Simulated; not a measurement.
# Ba5Sr3Si8 (Sr on 38 % of the Ba sites, one arrangement): unfolded bands, part 3 of 3

Aim: the bands of Ba5Sr3Si8 (Sr on 38 % of the Ba sites, one arrangement) unfolded onto the small cell's zone, to see what the second element does to them.

DFT, PBE, plane-wave PAW, default files, scalar-relativistic (the session's first sound run).

So far. Step 3 (Unfolding onto the small cell): The largest force component on a free atom is 0.014 eV/Å, so the atoms are at rest for these settings too. At the Fermi level the DOS is 4.79 states/eV a cell.

The structure was built from a prototype and need not be the compound's stable phase.

## Step 4: With spin–orbit coupling

This step: DFT, PBE, plane-wave PAW, default files, with spin-orbit coupling.

Spin–orbit coupling splits and shifts levels of heavy atoms, so the bands are solved again with spinors.

Input file input.yaml:

```yaml
crystal:
  lattice:
    - [2.476875, 5.8521875, 0.0]
    - [0.0, 0.0, 8.19375]
    - [7.430625, -5.8521875, 4.096875]
  atoms:
    - { symbol: Sr, position: [0.8019510578, 0.0894067697, 0.0679591238] }
    - { symbol: Sr, position: [0.8019510578, 0.5926341066, 0.0679591238] }
    - { symbol: Ba, position: [0.2818651311, 0.3386464085, 0.5715480628] }
    - { symbol: Ba, position: [0.2818651311, 0.8398055287, 0.5715480628] }
    - { symbol: Ba, position: [0.7125965676, 0.1609410996, 0.4281178008] }
    - { symbol: Sr, position: [0.693210667, 0.6585413258, 0.4329173485] }
    - { symbol: Ba, position: [0.2167607967, 0.411017043, 0.9279659139] }
    - { symbol: Ba, position: [0.2185535778, 0.9108932908, 0.9282134185] }
    - { symbol: Si, position: [0.3412257495, 0.0129991145, 0.2184240567] }
    - { symbol: Si, position: [0.3412257495, 0.5185768288, 0.2184240567] }
    - { symbol: Si, position: [0.837366651, 0.2664134215, 0.721605133] }
    - { symbol: Si, position: [0.837366651, 0.7619814455, 0.721605133] }
    - { symbol: Si, position: [0.1609018441, 0.2373431573, 0.2753136854] }
    - { symbol: Si, position: [0.1522248848, 0.7349312547, 0.2801374906] }
    - { symbol: Si, position: [0.6578170508, 0.482771894, 0.7844562119] }
    - { symbol: Si, position: [0.6631174325, 0.9830973111, 0.7838053778] }
kpoints:
  mp_grid: { grid: [6, 4, 4] }
scf:
  occupations: { method: fermi_dirac, width: 0.05 }
  n_extra_bands: 48
hamiltonian:
  xc: pbe
  pseudopotentials: { kind: paw_fr }
output:
  forces: true
  stress: true
  eigenstates:
    kpoints:
      - [0.0, 0.0, 0.0]
      - [0.08333333, 0.0, -0.08333333]
      - [0.16666667, 0.0, -0.16666667]
      - [0.25, 0.0, -0.25]
      - [0.33333333, 0.0, -0.33333333]
      - [0.41666667, 0.0, -0.41666667]
      # [... 34 more points ...]
      - [-0.46579717, 0.0, 0.1026085]
      - [0.5, 0.0, 0.0]
    e_range: [-9.0, 4.0]
    unfold: { supercell_matrix: [[0, 1, 0], [0, 0, 2], [2, 1, 1]] }
magnetization:
  noncollinear: true
  spin_orbit: true
```

The run is started by

```console
$ dft run input.yaml --threads 4 --pin off --max-ram 12288MiB --backend cpu --events-out ev --progress --plain --runs-dir out
```

The job ended after 12 min (4 threads of Intel Xeon Platinum 8375C at 2.90GHz (Ice Lake), shared host; peak memory 7.3 GiB; 48 min of CPU time).

Numbers from this step:

```yaml
free_energy: -45499.6408 eV
energy_at_zero_smearing: -45499.6206 eV
smearing_term_ts: 0.04039 eV
fermi_energy: 8.257 eV
pressure: 0.5668 GPa
```

A(k,E), total over k along the path and E. Zero: Fermi level.

Ten even steps from '0' (0.0 eV⁻¹) to '9' (7.4 eV⁻¹), each cell a mean:
```
799988446543876533443112530130
445546753489876623434554353042
334574466688413364100121004329
544431013431345321000000112696
242112136431133453211125666666
013212651113310353356653111111
123466420012222223221100000000
322322254445432113211112344422
224433323432232223555665443356
887666432233358644565443111011
211112432211132311256555665445
000000023312310132210000112332
000000000122000011000000000000
000000001110000000000000000000
000000133223211000000000000000
333333200000123320000000000000
000000000000000012000000000000
000000000000000000200000000000
000000000000000000111000011112
000000000000000000046666666665
000000000000000000211111110000
000000000000000002100000000000
```
Columns: k along the path (Å⁻¹) from 0 to 3.84 (not evenly spaced); rows upwards: E (eV) from -8.7 to 3.25.

Peaks of A(k,E) at the labelled points: for each region the eleven nearest the zero at most, each over 6 % of that point's highest, and the highest may be left out; weight and spread sum the levels within three half widths or 0.3 eV, so near peaks share levels. Peaks of the spectral function, the first 40 of 49 rows:

```
  point  weight on  E (eV)  A (1/eV)  weight near the peak  rms spread of levels (eV)
      Γ      total   -5.06      4.22                 1.968                          0
      Γ      total    -1.9     8.106                 5.414                      0.123
      Γ      total   -1.36     2.072                 0.523                      0.028
      Γ      total   -0.64     4.484                 2.015                      0.034
      Γ      total    1.22     6.979                 3.988                      0.103
      Γ      total    2.14     4.621                 1.825                      0.031
      Γ      total    2.72     5.585                 3.163                      0.193
      Y      total   -5.28     4.104                 1.915                          0
      Y      total   -1.94     8.449                 4.056                      0.082
      Y      total   -1.16     4.471                   2.1                      0.131
      Y      total   -0.28     6.663                  3.89                      0.082
      Y      total     0.8     0.855                 0.164                      0.089
      Y      total    1.72     8.493                  5.73                      0.187
      Y      total    2.06     5.662                 5.614                      0.175
      Y      total       3     7.374                 6.891                      0.233
    C_0      total   -4.52     4.164                 1.918                      0.005
    C_0      total      -3      4.32                 1.961                      0.059
    C_0      total   -2.16     4.657                 2.069                      0.031
    C_0      total   -1.04     6.508                 3.941                      0.109
    C_0      total    0.76     5.497                 3.982                      0.179
    C_0      total    1.88     6.847                 3.922                      0.099
    C_0      total     2.9     6.882                 4.085                      0.138
SIGMA_0      total   -4.52     4.164                 1.918                      0.005
SIGMA_0      total      -3      4.32                 1.961                      0.059
SIGMA_0      total   -2.16     4.657                 2.069                      0.031
SIGMA_0      total   -1.04     6.508                 3.941                      0.109
SIGMA_0      total    0.76     5.497                 3.982                      0.179
SIGMA_0      total    1.88     6.847                 3.922                      0.099
SIGMA_0      total     2.9     6.882                 4.085                      0.138
      Z      total   -7.36     8.237                 3.974                      0.024
      Z      total   -2.28     8.703                 3.969                      0.031
      Z      total   -1.62     8.803                 4.167                      0.084
      Z      total    0.18     6.064                 3.627                      0.086
      Z      total    2.82     6.736                 3.654                      0.082
    A_0      total   -7.38     8.031                 3.989                      0.036
    A_0      total   -2.54     7.486                 4.025                      0.063
    A_0      total   -1.08     7.903                 3.915                      0.077
    A_0      total    0.84     7.838                 3.736                      0.052
    A_0      total    2.68     6.467                 4.238                      0.152
    E_0      total   -7.38     8.031                 3.989                      0.036
```

Levels are drawn here with a half width of 0.15 eV, so heights of A(k,E) don't compare between steps with other widths.

## Step 5: Summary of results

```yaml
least_gap_of_the_main_run_on_its_meshes_and_path: under 0.05 eV or none
weight_of_the_stored_levels_near_the_edges_6_ev_each_way_at_most_held_by_levels_of_under_half_a_state: 19 %, in 17.5 levels a point
strongest_listed_peak_within_13_ev_of_the_zero_at_1486p7_ev: 8.8 eV binding, mostly Si 3s
strongest_listed_peak_within_13_ev_of_the_zero_at_21p2_ev: 0.7 eV binding, mostly Ba 5d*
```

**Reading.** In Ba5Sr3Si8 (Sr on 38 % of the Ba sites, one arrangement), 59 % of the unfolded weight of the stored levels near the edges (6 eV each way at most) lies in levels of weight 0.8 or more, which follow one band of the small cell, and 19 % in levels under 0.5; close or degenerate levels can share a band's weight without a visible splitting, and the cell has no clear gap on its mesh. At 21.2 eV the valence spectrum has its highest listed peaks within 10.8 eV at 0.7 eV (Ba 5d*) and 2.0 eV (mixed, Si 3p leading). The shell named is the one with most of the intensity, cross sections included, not always the one with most states there. In the main run, from 1486.7 eV towards hard X-rays the Ba 5s share grows by 9 points, as its cross section falls more slowly with photon energy than those of the shells it gains on. Point labels of the unfolded spectra are those of the small cell's ideal zone; band tables of other cells use their own zones, and a strained cell shifts the points a little. In an ordered cell, fractional weights come from the new period, which folds the small cell's bands onto each other and mixes them.

[Logs are printed without paths, hosts, clocks, repeated set-up lines and the standing remarks that a program may print on its own settings, such as how far it seeks lower states.]

[Hosts, paths, dates, database ids (printed as entryN), source tags and the programs' standing remarks are cut or masked in the printed files.]

[Maps of the electrostatic potential energy from the program leave out the sawtooth potential of an applied field or a dipole correction, so their vacuum need not be flat; work functions include it.]
